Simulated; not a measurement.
# Simulated STM of Au(310), part 2 of 4

Aim: Tersoff-Hamann images and vacuum spectra of Au(310).

Plane-wave DFT, PBE-D3(BJ), built-in PAW (the session's first sound run).

So far, work function, upper face (eV): step 2 (relaxation) 5.04.

## Step 3: Images and spectra

This step: plane-wave DFT, PBE-D3(BJ), built-in PAW; Tersoff-Hamann images.

In the Tersoff-Hamann model the current follows the density of the states between the Fermi level and the bias, at the tip's place. That density is a faint tail, so the mesh is dense, empty bands are added and converged tightly, and narrow windows give the spectrum.

File input.yaml:

```yaml
crystal:
  lattice:
    - [4.08, 0.0, 0.0]
    - [0.0, 6.45104643, 0.0]
    - [0.0, 0.0, 25.3863603548]
  atoms:
    - { symbol: Au, position: [0.5, 0.9, 0.3348254685] }
    - { symbol: Au, position: [0.0, 0.2, 0.3602369349] }
    - { symbol: Au, position: [0.5, 0.5, 0.3856484013] }
    - { symbol: Au, position: [0.0, 0.8, 0.4110598677] }
    - { symbol: Au, position: [0.5, 0.1045933135, 0.4380103046] }
    - { symbol: Au, position: [0.0, 0.4061151731, 0.4634627082] }
    - { symbol: Au, position: [0.5, 0.7100868643, 0.4904464991] }
    - { symbol: Au, position: [0.0, 0.0050517856, 0.516560686] }
    - { symbol: Au, position: [0.5, 0.3034604754, 0.5410955207] }
    - { symbol: Au, position: [0.0, 0.6009120155, 0.5653325459] }
    - { symbol: Au, position: [0.5, 0.9247622694, 0.5965085554] }
    - { symbol: Au, position: [0.0, 0.2134140497, 0.6253106839] }
    - { symbol: Au, position: [0.5, 0.5039395766, 0.6440772731] }
    - { symbol: Au, position: [0.0, 0.7960006317, 0.6640084995] }
kpoints:
  mp_grid: { grid: [14, 10, 1] }
hamiltonian:
  xc: pbe
  dispersion: d3bj
scf:
  occupations: { method: fermi_dirac, width: 0.05 }
  convergence: { dr2_threshold: 1.0e-09 }
  n_extra_bands: 28
efield:
  axis: 3
  dipole_correction: true
  ramp_position: 0.97
  ramp_width: 0.06
output:
  band_densities:
    - { e_range: [-0.1, 0] }
    - { e_range: [-0.5, 0] }
    - { e_range: [-1.0, 0] }
    - { e_range: [0, 0.1] }
    - { e_range: [0, 0.5] }
    - { e_range: [0, 1.0] }
    - { e_range: [-2.0, -1.8] }
    - { e_range: [-1.8, -1.6] }
    - { e_range: [-1.6, -1.4] }
    - { e_range: [-1.4, -1.2] }
    - { e_range: [-1.2, -1.0] }
    - { e_range: [-1.0, -0.8] }
    - { e_range: [-0.8, -0.6] }
    - { e_range: [-0.6, -0.4] }
    - { e_range: [-0.4, -0.2] }
    - { e_range: [-0.2, 0.0] }
    - { e_range: [0.0, 0.2] }
    - { e_range: [0.2, 0.4] }
    - { e_range: [0.4, 0.6] }
    - { e_range: [0.6, 0.8] }
    - { e_range: [0.8, 1.0] }
    - { e_range: [1.0, 1.2] }
    - { e_range: [1.2, 1.4] }
    - { e_range: [1.4, 1.6] }
    - { e_range: [1.6, 1.8] }
    - { e_range: [1.8, 2.0] }
  band_residual_tolerance: 0.0001
  dos: { projected: true, e_range: [-5, 4] }
  write_potential: true
  write_density: true
  volumetric_format: npy
```

Launch:

```sh
$ dft run input.yaml --threads 4 --pin off --max-ram 12288MiB --backend cpu --events-out ev --progress --plain --runs-dir out
```

Numbers of over 12 decimals in the logs are rounded to 6 here.

The log of the run:

```text
[...]
Crystal: 14 atoms, lattice volume = 668.176 Å³
Basis set: ecut = 420 eV, 13061 PW (Γ)
Bands: 161, of which v1, the nominal top of the filled ones, is band 133 counted from 1 (132 counted from 0)
Symmetry: 2 space group operations
[...]
k-points: 48 of 140 (time reversal used)
[...]
SCF iter   1: F=—  HF=-184094.259004 eV  |F-HF|=—  |Δ(HF+E_count)|=         —  Δρ=2.51e-3  dr2=6.05e-1  ethr=1.77e-3  p=-0.004 e·Å  D=-9.63e-4 V/Å  ΔV_dip=0.02 eV  dr2_dipole=3.10e-3  V_vac-E_F(+/−)=4.64/4.62 eV  ⟨swp⟩=6.8  Hψ=31120  notcnv=0  defer=471
[...]
SCF iter  10: F=-184094.247180 eV  HF=-184094.247180 eV  |F-HF|=1.16e-10  |Δ(HF+E_count)|=   2.21e-9  Δρ=1.24e-7  dr2=1.52e-10  ethr=1.00e-12  p=-0.007 e·Å  D=-2.01e-3 V/Å  ΔV_dip=0.05 eV  dr2_dipole=1.44e-11  V_vac-E_F(+/−)=5.05/5.00 eV  ⟨swp⟩=4.1  Hψ=17969  notcnv=0
SCF 1 converged in 10 iterations: F = -184094.247180 eV  dr2 = 1.52e-10
[...]
WARN: The output density's exchange-correlation potential varies sharply where the density is thin. Do not read a vacuum level from v_tot or v_xc, or from such a field of the output density. On a cell that repeats whose density bears no net charge and no dipole along the vacuum's axis use v_es (v_loc + v_h of the components); under efield.dipole_correction with no amplitude use v_es + v_field, which holds any externa [...]
SCF converged after 10 iterations
Free energy (F): -184094.247180 eV
[...]
Internal energy: -184094.207189 eV  (E = F + TS)
E sigma→0 (E₀):  -184094.227184 eV
Entropy (-TS):   -0.039991 eV (-2.857 meV/atom)
Fermi energy:    4.054472 eV
Dipole field:    D = -0.002006 V/Å  (p = -0.007407 e·Å, saw-weighted, corrected)
Work function:   Φ+ = 5.0511 eV   Φ− = 5.0002 eV
[...]
--- Band table (eV; the first three rows and the last of 48) ---
  k-point 0: bands = [... 129 lower, 2.6945, 2.8663, 3.0284, 3.6042, 3.7159, 4.7421, 5.1439, 5.4772, ... 24 higher]
  k-point 1: bands = [... 129 lower, 2.8381, 2.9266, 3.0096, 3.2440, 4.2815, 4.3927, 5.1357, 5.9050, ... 24 higher]
  k-point 2: bands = [... 129 lower, 2.6536, 2.7919, 3.1859, 3.7469, 3.8865, 4.9411, 5.2986, 5.7813, ... 24 higher]
  k-point 47: bands = [... 129 lower, 2.8028, 3.1149, 3.1346, 3.2638, 3.3484, 4.0521, 4.0720, 4.7906, ... 24 higher]
--- Band densities, each state counted as filled ---
  window                                       electrons  max residual (eV)  cut levels
  e_range: [-0.1, 0]                            0.728571             2.2e-6           0
  e_range: [-0.5, 0]                            2.514286             2.3e-6           0
  e_range: [-1, 0]                              4.514286             2.3e-6           0
  e_range: [0, 0.1]                             0.385714             1.5e-5           0
  e_range: [0, 0.5]                             2.000000             5.0e-5           0
  e_range: [0, 1]                               3.928571             5.0e-5           0
  e_range: [-2, -1.8]                           8.157143             1.9e-6           0
  e_range: [-1.8, -1.6]                         5.285714             1.8e-6           0
  e_range: [-1.6, -1.4]                         1.957143             2.2e-6           0
  e_range: [-1.4, -1.2]                         1.342857             2.2e-6           0
  e_range: [-1.2, -1]                           0.828571             2.3e-6           0
  e_range: [-1, -0.8]                           0.971429             2.1e-6           0
  e_range: [-0.8, -0.6]                         0.657143             2.0e-6           0
  e_range: [-0.6, -0.4]                         0.871429             2.3e-6           0
  e_range: [-0.4, -0.2]                         0.942857             2.3e-6           0
  e_range: [-0.2, 0]                            1.071429             2.2e-6           0
  e_range: [0, 0.2]                             0.557143             3.6e-5           0
  e_range: [0.2, 0.4]                           1.014286             5.0e-5           0
  e_range: [0.4, 0.6]                           0.742857             4.5e-5           0
  e_range: [0.6, 0.8]                           0.557143             3.8e-5           0
  e_range: [0.8, 1]                             1.057143             3.7e-5           0
  e_range: [1, 1.2]                             0.842857             4.4e-5           0
  e_range: [1.2, 1.4]                           1.042857             4.4e-5           0
  e_range: [1.4, 1.6]                           0.914286             4.0e-5           0
  e_range: [1.6, 1.8]                           1.014286             4.2e-5           0
  e_range: [1.8, 2]                             1.000000             3.9e-5           0
```

Wall time 5.2 min (4 threads of Arm Neoverse V1, shared host); peak memory 5.8 GiB.

This step gave:

* energy at zero smearing: -184094.2272 eV
* work function, upper face: 5.051 eV
* work function, lower face: 5.000 eV
* dipole along the normal: -0.007407 e·Å
* decay constant at -0.1 V: 1.223 Å⁻¹
* decay constant at -0.5 V: 1.232 Å⁻¹
* decay constant at -1 V: 1.241 Å⁻¹
* decay constant at +0.1 V: 1.247 Å⁻¹
* decay constant at +0.5 V: 1.218 Å⁻¹
* decay constant at +1 V: 1.160 Å⁻¹
* step between the vacuum levels: 0.05092 eV

Tip height over the top atom over a1 and a2. Constant current at the density 2.269e-05 e/Å^3, sample bias +0.1 V.

Ten even steps from '0' (1.80 Å) to '9' (2.89 Å):
```
888887776665554445556667778888
999888887776665556667778888899
999999888777666666677788899999
999999988877776667777888999999
999999988887777777778888999999
999999988877777777777888999999
999999888777766666777788899999
998888887776666666667778888889
888887777666655555666677778888
777777666655555555555666677777
666666555544444444444555566666
555555444444333333344444455555
444444433333333333333333444444
333333333222222222222233333333
333332222222111111122222223333
333322222111111111111122222333
333332222111000000011122223333
333333222110000000001122233333
444443332211000000011223334444
555544433221100000112233444555
666555544332221112223344555566
777666655544333333344555666677
888777766655444444455666777788
```
Columns: a1 from 0 to 0.967; rows upwards: a2 from 0 to 0.978.

Tip height over the top atom over a1 and a2. Constant current at the density 4.470e-06 e/Å^3, sample bias +0.5 V.

Ten even steps from '0' (3.54 Å) to '9' (4.29 Å):
```
888777776665555555556667777788
888888877776666666667777888888
999999888777776667777788899999
999999988887777777778888999999
999999998888777777788889999999
999999998888777777788889999999
999999888887777777778888899999
999888888777777677777788888899
888887777776666666667777778888
777777666666655555666666677777
666666655555555555555555666666
555555444444444444444444455555
444433333333333333333333333444
222222222222222222222222222222
211111111111111111111111111111
111111111000000000000011111111
111111000000000000000000011111
111111110000000000000001111111
222222211110000000001111222222
443333332221111111112223333334
555544444333222222233344444555
666666555444433333444455566666
777777666655554445555666677777
```
Columns: a1 from 0 to 0.967; rows upwards: a2 from 0 to 0.978.

Tip height over the top atom over a1 and a2. Constant current at the density 3.810e-04 e/Å^3, sample bias +1 V.

Ten even steps from '0' (1.75 Å) to '9' (2.90 Å):
```
777777666555444344455566677777
888888777666555555566677788888
999998887776666666667778889999
999999988877766666777888999999
999999988887777777778888999999
999999998887777777778889999999
999999988887777777778888999999
999988888877777777777888888999
888888877777777777777777888888
777777777777777777777777777777
666666666666666666666666666666
555555555566666666666555555555
444444455555555555555555444444
333333444444455555444444433333
222233333334444444443333333222
222222222223333333332222222222
222222222222222222222222222222
222222211111111111111111222222
222222211110000000001111222222
333333222110000000001122233333
444444333221100000112233344444
666555544333222122233344555566
777766665544333333344556666777
```
Columns: a1 from 0 to 0.967; rows upwards: a2 from 0 to 0.978.

Tip height over the top atom over a1 and a2. Constant current at the density 1.918e-04 e/Å^3, sample bias -0.5 V.

Ten even steps from '0' (2.02 Å) to '9' (2.88 Å):
```
887777766554444344445566777778
888888777665554445556677788888
999998887766655555666778889999
999999888776666566667788899999
999999988777666666677788999999
999999888776666666667788899999
999888877766665556666777888899
888877776666555555566667777888
777766666555555555555566666777
555555555555554445555555555555
444444444444444444444444444444
222233333334444444443333333222
111112222333333333333322221111
000111112222233333222221111100
000001111122222222222111110000
000000011111111111111111000000
110000000000000000000000000001
111111100000000000000000111111
222221111000000000000011112222
333332221110000000001112223333
444444333221111111112233344444
666555544433222222233444555566
777776665544333333344556667777
```
Columns: a1 from 0 to 0.967; rows upwards: a2 from 0 to 0.978.

Density over a1 and a2. Constant height 4 Å over the top atom, sample bias -1 V.

Ten even steps from '_' (0.44 × 1e-5 e/Å³) to '@' (1.60 × 1e-5 e/Å³):
```
****++++++++++========------------------========++++++++++**
##########******++++++==================++++++******########
%%%%%%%%%%######******++++++++++++++++++******######%%%%%%%%
@@@@@@@@@@%%%%######******++++++++++******######%%%%@@@@@@@@
@@@@@@@@@@%%%%%%######******************######%%%%%%@@@@@@@@
@@@@@@@@@@%%%%%%######******************######%%%%%%@@@@@@@@
%%%%%%%%%%%%######********++++++++++********######%%%%%%%%%%
############********++++++++++++++++++++++********##########
**********++++++++++++==================++++++++++++********
========================--------------======================
------------------------------------------------------------
::::::::::::::::::::::::::::::::::::::::::::::::::::::::::::
............................................................
____________________________________________________________
____________________________________________________________
____________________________________________________________
____________________________________________________________
____________________________________________________________
____________________________________________________________
..................__________________________................
::::::::::::::..................................::::::::::::
----------------::::::::::::::::::::::::::::::--------------
++++++++========------------::::::------------========++++++
```
Columns: a1 from 0 to 0.967; rows upwards: a2 from 0 to 0.978.

The local density of states 4 A over the top atom by energy, zero at the Fermi level; values in e/(Å³ eV):

| energy (eV) | mean over the cell | over Au (atom 14) |
| --- | --- | --- |
| -1.90 | 3.4e-6 | 8.4e-6 |
| -1.70 | 3.2e-6 | 7.9e-6 |
| -1.50 | 2.9e-6 | 7.0e-6 |
| -1.30 | 2.9e-6 | 6.5e-6 |
| -1.10 | 3.5e-6 | 7.6e-6 |
| -0.90 | 8.3e-6 | 1.5e-5 |
| -0.70 | 6.7e-6 | 1.2e-5 |
| -0.50 | 6.9e-6 | 1.2e-5 |
| -0.30 | 9.4e-6 | 1.8e-5 |
| -0.10 | 1.2e-5 | 2.3e-5 |
| -0.05 | 1.8e-5 | 3.4e-5 |
| 0.05 | 5.8e-6 | 1.2e-5 |
| 0.10 | 4.1e-6 | 8.4e-6 |
| 0.30 | 1.4e-5 | 2.9e-5 |
| 0.50 | 1.1e-5 | 2.1e-5 |
| 0.70 | 1.1e-5 | 2.2e-5 |
| 0.90 | 2.2e-5 | 3.9e-5 |
| 1.10 | 3.7e-5 | 5.8e-5 |
| 1.30 | 4.1e-5 | 6.7e-5 |
| 1.50 | 4.9e-5 | 8.3e-5 |
| 1.70 | 5.3e-5 | 9.2e-5 |
| 1.90 | 6.7e-5 | 1.4e-4 |

States from -0.1 to 0 eV. Planar mean of the window's density against height over the top atom:

| height over the top atom (Å) | planar mean of the window's density (e/Å³) |
| --- | --- |
| 1.50 | 5.6e-4 |
| 1.75 | 3.3e-4 |
| 2.00 | 1.9e-4 |
| 2.25 | 1.1e-4 |
| 2.50 | 6.3e-5 |
| 2.75 | 3.6e-5 |
| 3.00 | 2.0e-5 |
| 3.25 | 1.1e-5 |
| 3.50 | 6.0e-6 |
| 3.75 | 3.3e-6 |
| 4.00 | 1.8e-6 |
| 4.25 | 9.5e-7 |
| 4.50 | 5.1e-7 |
| 4.75 | 2.8e-7 |
| 5.00 | 1.5e-7 |
| 5.25 | 8.0e-8 |
| 5.50 | 4.3e-8 |
| 5.75 | 2.3e-8 |
| 6.00 | 1.2e-8 |
| 6.25 | 6.6e-9 |
| 6.50 | 3.6e-9 |
| 6.75 | 1.9e-9 |
| 7.00 | 1.0e-9 |

Projected DOS per atom over height of the atomic layer and energy from the Fermi level. Layers: Au Au Au Au Au Au Au Au Au Au Au Au Au Au from below.

Ten even steps from '_' (0.08 states/eV) to '@' (4.01 states/eV), each cell a mean:
```
____________________________
____________________________
____________________________
____________________________
____________________________
____________________________
____________________________
____________________________
____________________________
____________________________
____________________________
____________________________
..____________________......
--::::::::..::::..::::::::--
@@##********++++**++++****%%
@@%%**++++========++++####%%
%%****++--==++++====++**####
******================****++
****++============--==++**++
******++++++****++====++==**
==++++**==++++**++++++++++++
::==++**==++++==++++**==++==
```
Columns: height of the atomic layer (Å) from 8.5 to 16.9 (not evenly spaced); rows upwards: energy from the Fermi level (eV) from -4.97 to 3.92.

Band density in the cb plane at fractional x = 0.000, with atoms of Au within 0.2 Å of it.

Ten steps, logarithmic in the rise over the least value, from '0' (0.00 × 1e-2 Å⁻³) to '9' (2.12 × 1e-2 Å⁻³), each cell a mean:
```
00122333322344443357876543334456654321000000
00122333223676554346655443234565765321000000
00112333225898654444544443236797776421000000
00112232224799865433444444236898775421000000
00011222234678764333445666425676665321000000
00011122233455554333467988633455554311000000
00001122233344444444578998632344443210000000
00001122233333455554578887533333332110000000
00001123333334577765456665433333321100000000
00011233444445689975444554444433221000000000
00012345555445789875433444444444321000000000
00012456666544666654333334665554321000000000
00113456787533445544333324788665321000000000
00123466898633344434444324789655421100000000
00123456776533333335665434567654432100000000
00123445655323333357766544444555432110000000
00122344443233333368976544444455543210000000
```
Columns run along c (16.0 Å, from fractional 0.23 to 0.86 of the cell), rows up along b (6.5 Å). Atoms in or near the plane, at fractional coordinates: Au at (0.36, 0.20), Au at (0.41, 0.80), Au at (0.46, 0.41), Au at (0.52, 0.01), Au at (0.57, 0.60), Au at (0.63, 0.21), Au at (0.66, 0.80).

Band density in the cb plane at fractional x = 0.000, with atoms of Au within 0.2 Å of it.

Values in Å⁻³, 9 rows by 16 columns, each cell a mean:
```
0.000 0.002 0.004 0.004 0.013 0.007 0.008 0.029 0.008 0.003 0.007 0.015 0.007 0.001 0.000 0.000
0.000 0.001 0.003 0.006 0.043 0.017 0.004 0.006 0.005 0.003 0.022 0.037 0.012 0.001 0.000 0.000
0.000 0.001 0.002 0.004 0.020 0.014 0.004 0.007 0.021 0.010 0.011 0.021 0.008 0.001 0.000 0.000
0.000 0.001 0.001 0.003 0.004 0.006 0.005 0.012 0.055 0.021 0.003 0.006 0.003 0.000 0.000 0.000
0.000 0.001 0.002 0.004 0.004 0.020 0.025 0.007 0.019 0.008 0.004 0.003 0.001 0.000 0.000 0.000
0.000 0.001 0.006 0.009 0.005 0.031 0.037 0.005 0.004 0.006 0.009 0.005 0.001 0.000 0.000 0.000
0.000 0.002 0.012 0.030 0.006 0.007 0.010 0.004 0.003 0.017 0.028 0.009 0.001 0.000 0.000 0.000
0.000 0.002 0.012 0.034 0.006 0.003 0.005 0.012 0.005 0.013 0.029 0.009 0.002 0.000 0.000 0.000
0.000 0.002 0.006 0.008 0.003 0.003 0.010 0.038 0.010 0.005 0.008 0.007 0.003 0.000 0.000 0.000
```
Columns run along c (16.0 Å, from fractional 0.23 to 0.86 of the cell), rows up along b (6.5 Å). Atoms in or near the plane, at fractional coordinates: Au at (0.36, 0.20), Au at (0.41, 0.80), Au at (0.46, 0.41), Au at (0.52, 0.01), Au at (0.57, 0.60), Au at (0.63, 0.21), Au at (0.66, 0.80).

Band density in the cb plane at fractional x = 0.000, with atoms of Au within 0.2 Å of it.

Values in Å⁻³, 9 rows by 16 columns, each cell a mean:
```
0.00 0.00 0.01 0.01 0.03 0.01 0.01 0.05 0.01 0.00 0.01 0.03 0.01 0.00 0.00 0.00
0.00 0.00 0.01 0.01 0.08 0.03 0.01 0.01 0.01 0.00 0.04 0.07 0.02 0.00 0.00 0.00
0.00 0.00 0.00 0.01 0.04 0.03 0.01 0.01 0.04 0.02 0.02 0.04 0.01 0.00 0.00 0.00
0.00 0.00 0.00 0.00 0.01 0.01 0.01 0.02 0.10 0.04 0.01 0.01 0.01 0.00 0.00 0.00
0.00 0.00 0.00 0.01 0.01 0.04 0.05 0.01 0.04 0.01 0.01 0.01 0.00 0.00 0.00 0.00
0.00 0.00 0.01 0.02 0.01 0.06 0.07 0.01 0.01 0.01 0.02 0.01 0.00 0.00 0.00 0.00
0.00 0.00 0.03 0.06 0.01 0.01 0.02 0.01 0.00 0.03 0.05 0.01 0.00 0.00 0.00 0.00
0.00 0.00 0.02 0.07 0.01 0.01 0.01 0.02 0.01 0.02 0.05 0.01 0.00 0.00 0.00 0.00
0.00 0.00 0.01 0.01 0.01 0.01 0.02 0.07 0.02 0.01 0.01 0.01 0.00 0.00 0.00 0.00
```
Columns run along c (16.0 Å, from fractional 0.23 to 0.86 of the cell), rows up along b (6.5 Å). Atoms in or near the plane, at fractional coordinates: Au at (0.36, 0.20), Au at (0.41, 0.80), Au at (0.46, 0.41), Au at (0.52, 0.01), Au at (0.57, 0.60), Au at (0.63, 0.21), Au at (0.66, 0.80).

By hand: a state at energy E under a flat barrier decays with κ = 0.512 √(barrier in eV) Å⁻¹. For the window at +0.1 V the mean barrier is 5.05 − (+0.05) = 5.00 eV, so κ = 1.15 Å⁻¹ for states at the zone centre; the fit gives 1.25 Å⁻¹. It is larger, as for states with momentum along the surface, which decay faster.

Over the biases and setpoints the corrugation runs from 0.53 to 1.2 Å.

(Part 2 of 4 ends here.)

[Logs are printed without paths, hosts, clocks, repeated set-up lines and the standing remarks that a program may print on its own settings, such as how far it seeks lower states.]

[Hosts, paths, dates, database ids (printed as entryN), source tags and the programs' standing remarks are cut or masked in the printed files.]
